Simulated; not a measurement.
## Au in Cu(100), 2x2: scattering by a point defect

How strong a scatterer is Au in Cu(100), 2x2, and does relaxation matter?

Method: plane-wave DFT, PBE, PAW files; ballistic transport by layer matching (Landauer), zero bias; PAW set soft_1, in the first sound run; inputs show where later runs differ.

### Step 1. Set-up

The cell holds 56 atoms: 55 Cu and 1 Au. Cell: a = 5.112 Å, b = 5.112 Å, c = 25.305 Å, α = 90.0°, β = 90.0°, γ = 90.0°. It derives from Cu. Regions: lead, 32 atoms (32 Cu); scattering region, 24 atoms (23 Cu and 1 Au). The structure is stacked along c, and the current runs across the ab planes.

### Step 2. Transmission at ideal sites

The defect sits in one plane of the supercell, all atoms on ideal sites; the layers about the cell's end are the lead. The mesh across the current, 10×10, is finer than the density's, because channels open and close sharply across the zone. Energies from -0.1 to 0.1 eV in steps of 0.05 eV are too few for the program's thermal sum, so it prints no conductance; for a metal the transmission near the Fermi level serves, at a fraction of the cost.

File input.yaml:

```yaml
crystal:
  lattice:
    - [5.1123254594, 0.0, 0.0]
    - [0.0, 5.1123254594, 0.0]
    - [0.0, 0.0, 25.30472]
  atoms:
    - { symbol: Cu, position: [0.0, 0.0, 0.0357142857] }
    - { symbol: Cu, position: [0.0, 0.5, 0.0357142857] }
    - { symbol: Cu, position: [0.5, 0.0, 0.0357142857] }
    - { symbol: Cu, position: [0.5, 0.5, 0.0357142857] }
    - { symbol: Cu, position: [0.25, 0.25, 0.1071428571] }
    - { symbol: Cu, position: [0.25, 0.75, 0.1071428571] }
    - { symbol: Cu, position: [0.75, 0.25, 0.1071428571] }
    - { symbol: Cu, position: [0.75, 0.75, 0.1071428571] }
    - { symbol: Cu, position: [0.0, 0.0, 0.1785714286] }
    - { symbol: Cu, position: [0.0, 0.5, 0.1785714286] }
    - { symbol: Cu, position: [0.5, 0.0, 0.1785714286] }
    - { symbol: Cu, position: [0.5, 0.5, 0.1785714286] }
    - { symbol: Cu, position: [0.25, 0.25, 0.25] }
    - { symbol: Cu, position: [0.25, 0.75, 0.25] }
    - { symbol: Cu, position: [0.75, 0.25, 0.25] }
    - { symbol: Cu, position: [0.75, 0.75, 0.25] }
    - { symbol: Cu, position: [0.0, 0.0, 0.3214285714] }
    - { symbol: Cu, position: [0.0, 0.5, 0.3214285714] }
    - { symbol: Cu, position: [0.5, 0.0, 0.3214285714] }
    - { symbol: Cu, position: [0.5, 0.5, 0.3214285714] }
    - { symbol: Cu, position: [0.25, 0.25, 0.3928571429] }
    - { symbol: Cu, position: [0.25, 0.75, 0.3928571429] }
    - { symbol: Cu, position: [0.75, 0.25, 0.3928571429] }
    - { symbol: Cu, position: [0.75, 0.75, 0.3928571429] }
    - { symbol: Cu, position: [0.0, 0.0, 0.4642857143] }
    - { symbol: Cu, position: [0.0, 0.5, 0.4642857143] }
    - { symbol: Cu, position: [0.5, 0.0, 0.4642857143] }
    - { symbol: Cu, position: [0.5, 0.5, 0.4642857143] }
    - { symbol: Au, position: [0.25, 0.25, 0.5357142857] }
    - { symbol: Cu, position: [0.25, 0.75, 0.5357142857] }
    - { symbol: Cu, position: [0.75, 0.25, 0.5357142857] }
    - { symbol: Cu, position: [0.75, 0.75, 0.5357142857] }
    - { symbol: Cu, position: [0.0, 0.0, 0.6071428571] }
    - { symbol: Cu, position: [0.0, 0.5, 0.6071428571] }
    - { symbol: Cu, position: [0.5, 0.0, 0.6071428571] }
    - { symbol: Cu, position: [0.5, 0.5, 0.6071428571] }
    - { symbol: Cu, position: [0.25, 0.25, 0.6785714286] }
    - { symbol: Cu, position: [0.25, 0.75, 0.6785714286] }
    - { symbol: Cu, position: [0.75, 0.25, 0.6785714286] }
    - { symbol: Cu, position: [0.75, 0.75, 0.6785714286] }
    - { symbol: Cu, position: [0.0, 0.0, 0.75] }
    - { symbol: Cu, position: [0.0, 0.5, 0.75] }
    - { symbol: Cu, position: [0.5, 0.0, 0.75] }
    - { symbol: Cu, position: [0.5, 0.5, 0.75] }
    - { symbol: Cu, position: [0.25, 0.25, 0.8214285714] }
    - { symbol: Cu, position: [0.25, 0.75, 0.8214285714] }
    - { symbol: Cu, position: [0.75, 0.25, 0.8214285714] }
    - { symbol: Cu, position: [0.75, 0.75, 0.8214285714] }
    - { symbol: Cu, position: [0.0, 0.0, 0.8928571429] }
    - { symbol: Cu, position: [0.0, 0.5, 0.8928571429] }
    - { symbol: Cu, position: [0.5, 0.0, 0.8928571429] }
    - { symbol: Cu, position: [0.5, 0.5, 0.8928571429] }
    - { symbol: Cu, position: [0.25, 0.25, 0.9642857143] }
    - { symbol: Cu, position: [0.25, 0.75, 0.9642857143] }
    - { symbol: Cu, position: [0.75, 0.25, 0.9642857143] }
    - { symbol: Cu, position: [0.75, 0.75, 0.9642857143] }
kpoints:
  mp_grid: { grid: [4, 4, 1] }
hamiltonian:
  xc: pbe
  pseudopotentials: { kind: paw, paw: { folder: soft_1 } }
scf:
  occupations: { method: fermi_dirac, width: 0.1 }
output:
  transmission: { leads: [[0, 4]], kmesh: [10, 10], e_range: [-0.1, 0.1], de: 0.05 }
  write_potential: true
  write_density: true
  volumetric_format: npy
  elf: true
```

Command:

```
$ dft run input.yaml --threads 4 --pin off --max-ram 15360MiB --backend cpu --events-out ev --progress --plain --runs-dir out
```

Numbers of over 12 decimals in the logs are rounded to 6 here.

The log of the run:

```text
Engine: dft, x86_64-unknown-linux-gnu
Pseudopotentials: kind: paw
Pseudopotential: Cu, paw, valence charge 19, recommended cutoff 420 eV (normal), soft_1/Cu.paw
Pseudopotential: Au, paw, valence charge 19, recommended cutoff 420 eV (normal), soft_1/Au.paw
Functional definition: PBE
  parameter kappa = 0.804
  parameter beta = 0.066725
  exchange = pbe_x(kappa = kappa, mu = beta*pi^2/3)
  correlation = pbe_c(beta = beta)
Crystal: 56 atoms, lattice volume = 661.361 Å³
Basis set: ecut = 420 eV, 12885 PW (Γ)
Bands: 639, of which v1, the nominal top of the filled ones, is band 532 counted from 1 (531 counted from 0)
Symmetry: 16 space group operations
Space group: P4/mmm (ITA 123), of the structure as read, at distance tolerance 8.7e-5 Å
k-points: 6 of 16
Non-local potential: Cu, projectors of the file, l = 0: 3, l = 1: 2, l = 2: 3, l = 3: 1
Non-local potential: Au, projectors of the file, l = 0: 3, l = 1: 2, l = 2: 2, l = 3: 1
PAW form: soft (Blöchl's): semilocal exchange-correlation on the pseudo side does not see the compensation charge
PAW one-centre angular grid: Cu, 590 points (default); XC on 64 Gauss nodes
PAW one-centre angular grid: Au, 590 points (default); XC on 64 Gauss nodes
Initial density: superposition of atomic densities (chi_scale 0.1, normalization cell, long waves of neutral atoms (reshape's long-wave potential 3.53 eV rms, cloud 2.68 Å wide))
Initial wavefunctions: pseudopotential atomic-orbital guess
Functional: x = pbe(κ = 0.804, μ = 0.219515), c = pbe(β = 0.066725)
SCF iter   1: F=—  HF=-377594.717705 eV  |F-HF|=—  |Δ(HF+E_count)|=         —  Δρ=2.63e-1  dr2=6.69e2  ethr=3.10e-3  ⟨swp⟩=4.7  Hψ=11231  notcnv=0  defer=24
preconditioner: auto → Kerker (q_TF=auto, 2.953 Å⁻¹)  [metal: Δε(μ)=0.015 eV  Ē_g=9.324 eV  σ=0.100 eV  W_gap=0.04  n_scr=306 (ndim 8)  ℏωp=35.8 eV  f_vac=0.000  D(μ)=30.13/eV (n_scr^D=282)]
SCF iter   2: F=—  HF=-377549.257010 eV  |F-HF|=—  |Δ(HF+E_count)|=    4.55e1  Δρ=8.60e-2  dr2=1.36e2  ethr=3.10e-3  ⟨swp⟩=2.0  Hψ=7436  notcnv=0  defer=458
SCF iter   3: F=—  HF=-377539.350891 eV  |F-HF|=—  |Δ(HF+E_count)|=    9.91e0  Δρ=5.19e-2  dr2=4.78e1  ethr=3.10e-3  ⟨swp⟩=2.0  Hψ=4893  notcnv=0  defer=472
SCF iter   4: F=—  HF=-377536.255693 eV  |F-HF|=—  |Δ(HF+E_count)|=    3.10e0  Δρ=1.74e-2  dr2=1.83e1  ethr=3.10e-3  ⟨swp⟩=2.0  Hψ=5119  notcnv=0  defer=472
SCF iter   5: F=—  HF=-377536.540377 eV  |F-HF|=—  |Δ(HF+E_count)|=   2.85e-1  Δρ=1.18e-2  dr2=1.13e1  ethr=1.72e-3  ⟨swp⟩=1.8  Hψ=4335  notcnv=0  defer=472
SCF iter   6: F=—  HF=-377535.946670 eV  |F-HF|=—  |Δ(HF+E_count)|=   5.94e-1  Δρ=1.04e-2  dr2=3.92e0  ethr=1.06e-3  ⟨swp⟩=2.0  Hψ=3956  notcnv=0  defer=472
SCF iter   7: F=—  HF=-377535.881847 eV  |F-HF|=—  |Δ(HF+E_count)|=   6.48e-2  Δρ=5.63e-3  dr2=2.02e0  ethr=3.68e-4  ⟨swp⟩=1.0  Hψ=4066  notcnv=0  defer=472
SCF iter   8: F=—  HF=-377535.779990 eV  |F-HF|=—  |Δ(HF+E_count)|=   1.02e-1  Δρ=3.06e-3  dr2=4.61e-1  ethr=1.90e-4  ⟨swp⟩=1.7  Hψ=3847  notcnv=0  defer=472
SCF iter   9: F=—  HF=-377535.765391 eV  |F-HF|=—  |Δ(HF+E_count)|=   1.46e-2  Δρ=2.01e-3  dr2=1.57e-1  ethr=4.34e-5  ⟨swp⟩=1.2  Hψ=4057  notcnv=0  defer=472
SCF iter  10: F=—  HF=-377535.754422 eV  |F-HF|=—  |Δ(HF+E_count)|=   1.10e-2  Δρ=6.59e-4  dr2=1.05e-2  ethr=1.48e-5  ⟨swp⟩=1.8  Hψ=5084  notcnv=0  defer=472
SCF iter  11: F=—  HF=-377535.753702 eV  |F-HF|=—  |Δ(HF+E_count)|=   7.21e-4  Δρ=1.82e-4  dr2=4.68e-4  ethr=9.87e-7  ⟨swp⟩=1.7  Hψ=4893  notcnv=0  defer=472
SCF iter  12: F=—  HF=-377535.753711 eV  |F-HF|=—  |Δ(HF+E_count)|=   9.42e-6  Δρ=8.86e-5  dr2=1.17e-4  ethr=4.40e-8  ⟨swp⟩=2.0  Hψ=6235  notcnv=0  defer=472
SCF iter  13: F=—  HF=-377535.753692 eV  |F-HF|=—  |Δ(HF+E_count)|=   1.94e-5  Δρ=4.46e-5  dr2=2.16e-5  ethr=1.10e-8  ⟨swp⟩=2.0  Hψ=6222  notcnv=0  defer=472
SCF iter  14: F=—  HF=-377535.753918 eV  |F-HF|=—  |Δ(HF+E_count)|=   2.27e-4  Δρ=3.61e-5  dr2=6.17e-6  ethr=2.03e-9  ⟨swp⟩=2.2  Hψ=6551  notcnv=0  defer=472
SCF iter  15: F=—  HF=-377535.753917 eV  |F-HF|=—  |Δ(HF+E_count)|=   1.17e-6  Δρ=9.23e-6  dr2=1.04e-6  ethr=5.80e-10  ⟨swp⟩=2.0  Hψ=6558  notcnv=0  defer=472
SCF iter  16: F=—  HF=-377535.753917 eV  |F-HF|=—  |Δ(HF+E_count)|=   3.29e-8  Δρ=5.72e-6  dr2=2.97e-7  ethr=9.77e-11  ⟨swp⟩=2.0  Hψ=5164  notcnv=0  defer=472
SCF iter  17: F=—  HF=-377535.753917 eV  |F-HF|=—  |Δ(HF+E_count)|=   1.14e-8  Δρ=3.71e-6  dr2=1.61e-7  ethr=9.40e-12  ⟨swp⟩=8.5  Hψ=14620  notcnv=0
SCF iter  18: F=-377535.753917 eV  HF=-377535.753917 eV  |F-HF|=4.27e-8  |Δ(HF+E_count)|=   1.50e-8  Δρ=1.37e-6  dr2=4.29e-8  ethr=9.40e-12  ⟨swp⟩=2.0  Hψ=7041  notcnv=0
SCF 1 converged in 18 iterations: F = -377535.753917 eV  dr2 = 4.29e-8
  greatest PAW one-centre occupation: 1.000 electrons in one spin orbital (limit 2), on the Au atom at site 28 (counted from 0), in its partial waves of l = 0
transmission: 87 of 840 steps passed
transmission: 171 of 840 steps passed
[...]
transmission: 840 of 840 steps passed
SCF converged after 18 iterations
Free energy (F): -377535.753917 eV
Harris-Foulkes:  -377535.753917 eV  (|F-HF|=4.27e-8)
Internal energy: -377535.039235 eV  (E = F + TS)
E sigma→0 (E₀):  -377535.396576 eV
Entropy (-TS):   -0.714682 eV (-12.762 meV/atom)
Fermi energy:    16.692445 eV
--- Per-component energies (eV) ---
  E_band       = -20210.467517
  E_kinetic    = 14982.318968
  E_local      = -248870.514391  (includes V_loc(G=0)·N_el)
  E_nonlocal   = 49036.483237
  E_hartree    = 105484.992264
  E_xc         = -4015.731134
  E_vxc        = -5169.298361  (∫ρ·V_xc dr)
  E_paw        = -109549.196749  (= ΣΔE_a)
  E_vpaw       = -41159.502066  (= ΣTr[D̂ρ^β])
  E_aug_tail   = 0.058208  (compensation charges beyond the density's cutoff)
  E_ewald      = -184603.449638
  E_smearing   = -0.714682  (= −TS)
  E_closure    = 0.000000  (closes the sum)
  Σ components = -377535.753917   (vs F -377535.753917, Δ=0.00e0)
--- Band table (eV; the first three rows and the last of 6) ---
  k-point 0: bands = [... 528 lower, 16.1441, 16.1659, 16.1904, 16.2833, 16.2833, 16.3105, 16.3116, 16.3116, ... 103 higher]
  k-point 1: bands = [... 528 lower, 16.5122, 16.5570, 16.6342, 16.6343, 16.6346, 16.6841, 16.8060, 16.8156, ... 103 higher]
  k-point 2: bands = [... 528 lower, 17.0718, 17.0832, 17.0858, 17.0931, 17.1088, 17.1119, 17.1216, 17.1300, ... 103 higher]
  k-point 5: bands = [... 528 lower, 15.9043, 15.9510, 15.9512, 15.9512, 16.8897, 16.8951, 16.8972, 16.8972, ... 103 higher]
--- Transmission ---
  basis      : 225 plane waves across, 40 finite elements along
  points     : 21, standing for a mesh of 10 x 10
  energies   : 5 from -0.100000 to 0.100000 eV about the Fermi level, 0.050000 eV apart; the leads are filled to 0.000000 eV, and channels, transmission and decay are at 0.000000 eV
  crystal 0  : Cu4, at the sites [0, 4], period 1.8075 Å, over 23.50 Å; its Hamiltonian steps by up to 0.9 meV
    offset         : up to 0.0000 Å between an atom of the period and one for which it stands
    channels       : 3.650000e0 a spin
    conductance    : none, the energies end too early or step too widely for 300 K: set another output.transmission.e_range or a lower de, or, where they end at an eighth of basis.ecutwfc, a higher one
  junction   : crystal 0 to crystal 0, 1.11 to 24.61 Å
    transmission   : 3.552157e0 a spin
    conductance    : none, the energies end too early or step too widely for 300 K: set another output.transmission.e_range or a lower de, or, where they end at an eighth of basis.ecutwfc, a higher one
```

Elapsed: 2.2 min, on 4 threads of Intel Xeon 6975P-C (Granite Rapids), shared host; peak memory 7.5 GiB; 8.3 min of CPU time.

In the SCF lines HF is the Harris–Foulkes energy and dr2 the Hartree energy of the density residual, in eV; the loop may stop once dr2 is under the threshold and the program's other checks hold. Hψ counts applications of the Hamiltonian.

Numbers from this step:

- free energy: -377535.7539 eV
- energy at zero smearing: -377535.3966 eV
- Fermi energy: 16.69 eV
- cell area: 26.14 Å²
- transmission per spin nearest the Fermi level: 3.552
- open channels per spin nearest the Fermi level: 3.65
- step of the lead's potential: 0.9 meV

Per spin. Transmission, zone mean against energy, zero at the Fermi level:

| energy (eV) | transmission, zone mean |
| --- | --- |
| -0.1000 | 3.49 |
| -0.0500 | 3.50 |
| 0.0000 | 3.55 |
| 0.0500 | 3.58 |
| 0.1000 | 3.59 |

Per spin. The open channels, zone mean, lead by energy, zero at the Fermi level:

| energy (eV) | open channels, zone mean, lead |
| --- | --- |
| -0.1000 | 3.57 |
| -0.0500 | 3.57 |
| 0.0000 | 3.65 |
| 0.0500 | 3.65 |
| 0.1000 | 3.65 |

Transmission over k1 and k2. At 0.0000 eV from the Fermi level.

Ten even steps from '0' (0.99) to '9' (3.96):
```
9999979999
9999989999
9999636999
9996636699
3783303387
9996636699
9999636999
9999989999
9999979999
9999939999
```
Columns: k1 (b1) from -0.5 to 0.4; rows upwards: k2 (b2) from -0.5 to 0.4.

Open channels over k1 and k2. At 0.0000 eV from the Fermi level.

Ten even steps from '0' (1.00) to '9' (4.00):
```
9999999999
9999999999
9999636999
9996636699
3993303399
9996636699
9999636999
9999999999
9999999999
9999939999
```
Columns: k1 (b1) from -0.5 to 0.4; rows upwards: k2 (b2) from -0.5 to 0.4.

Electrostatic potential energy in the ca plane at fractional y = 0.250, with atoms of Cu and Au within 0.2 Å of it. With pseudopotentials it is smooth inside the atoms' cores, unlike the true potential.

Ten even steps from '0' (-51 eV) to '9' (19 eV), each cell a mean:
```
99998899999999889999999988999999998899999999
99974469999997446999999744699999974479999997
99840038999984003899998400389999830038999983
99830027999983002799998300279999830027999983
99852258999985225899998522589999952258999985
99987789999998778999999877899999987789999998
99999999999999999999999999999999999999999999
99998899999999889999999877899999998899999999
99974469999997446999998543589999974479999997
99840038999984003899997322369999830038999983
99830027999983002799996322369999830027999983
99852258999985225899997432479999952258999985
99987789999998778999999755799999987789999998
99999999999999999999999999999999999999999999
```
Columns run along c (16.0 Å, from fractional 0.18 to 0.82 of the cell; values clipped at the 3rd and 97th percentile), rows up along a (5.1 Å). Atoms in or near the plane, at fractional coordinates: Cu at (0.25, 0.25), Cu at (0.25, 0.75), Cu at (0.39, 0.25), Cu at (0.39, 0.75), Au at (0.54, 0.25), Cu at (0.54, 0.75), Cu at (0.68, 0.25), Cu at (0.68, 0.75).

ELF in the ca plane at fractional y = 0.250, with atoms of Cu and Au within 0.2 Å of it. It is the smooth field of the valence electrons, not physical close to the nuclei.

Ten even steps from '0' (0.15) to '9' (0.73), each cell a mean:
```
11110001111110000111111000011111200001111110
11000000111100000011110000001111000000111100
11003400011100340011110034000111004400111100
11005700011000670001100067000110006600011000
11000100111100010011110001001111001100111100
11100001111110000111111000011111100001111110
11211012111121101211012111121011211012111121
11110001111111000111112233221111200001111110
11000000111100000011112455421111000000111100
11003400011100340001113688631110004400111100
11005700011100670001114699641110006600011000
11000100111100010011113566531111001100111100
11100001111110000111112344321111100001111110
11211012111121101211012222221001211012111121
```
Columns run along c (16.0 Å, from fractional 0.18 to 0.82 of the cell), rows up along a (5.1 Å). Atoms in or near the plane, at fractional coordinates: Cu at (0.25, 0.25), Cu at (0.25, 0.75), Cu at (0.39, 0.25), Cu at (0.39, 0.75), Au at (0.54, 0.25), Cu at (0.54, 0.75), Cu at (0.68, 0.25), Cu at (0.68, 0.75).

Valence density in the ca plane at fractional y = 0.250, with atoms of Cu and Au within 0.2 Å of it. It is the smooth field of the valence electrons, not physical close to the nuclei.

Values in e/Å³, 8 rows by 16 columns, each cell a mean:
```
 0  1  1  0  0  1  0  0  1  1  0  0  1  0  0  0
 0 18  6  0  1 23  1  0  8 16  0  0 21  3  0  2
 0 10  4  0  1 12  1  0  4  9  0  0 11  2  0  1
 0  0  0  0  0  0  0  0  0  0  0  0  0  0  0  0
 0  1  1  0  0  1  0  0  1  1  0  0  1  0  0  0
 0 18  6  0  1 23  1  0  5  7  0  0 21  3  0  2
 0 10  4  0  1 12  1  0  4  5  0  0 11  2  0  1
 0  0  0  0  0  0  0  0  1  1  0  0  0  0  0  0
```
Columns run along c (16.0 Å, from fractional 0.18 to 0.82 of the cell), rows up along a (5.1 Å). Atoms in or near the plane, at fractional coordinates: Cu at (0.25, 0.25), Cu at (0.25, 0.75), Cu at (0.39, 0.25), Cu at (0.39, 0.75), Au at (0.54, 0.25), Cu at (0.54, 0.75), Cu at (0.68, 0.25), Cu at (0.68, 0.75).

Over the solved energies the transmission per spin lies between 3.49 and 3.59, out of 3.62 channels of the lead on average (up to 3.65).

### Step 3. Resistance at ideal sites

This step: plane-wave DFT, PBE, PAW files; ballistic transport by layer matching (Landauer), zero bias; area resistance of the defect plane and resistivity an atomic per cent; PAW set soft_1.

Numbers from this step:

```
area resistance                                                                                 : 0.02099 fΩ m²
T over the leads' mean channel count                                                            : 0.9780
resistivity per at.% scaled from this dense plane, with the factor 3/4 for isotropic scattering : 0.3484 µΩ cm
```

Averaged over the energies near the Fermi level, 97.8 % of the channels pass, which makes 0.0210 fΩ m².

By hand, with T and the leads' channels N averaged over the energies near the Fermi level: RA = A (h/2e²)(1/T − 1/N) = 26.14×10⁻²⁰ m² × 12 906 Ω × (1/3.543 − 1/3.623) = 0.0210 fΩ m². Per atomic per cent: RA × A / V_atom × 0.01 × 3/4 = 0.348 µΩ cm, with the host's V_atom = 11.81 Å³.

(Continued in part 2 of 3.)

[Logs are printed without paths, hosts, clocks, repeated set-up lines and the standing remarks that a program may print on its own settings, such as how far it seeks lower states.]

[Hosts, paths, dates, database ids (printed as entryN), source tags and the programs' standing remarks are cut or masked in the printed files.]
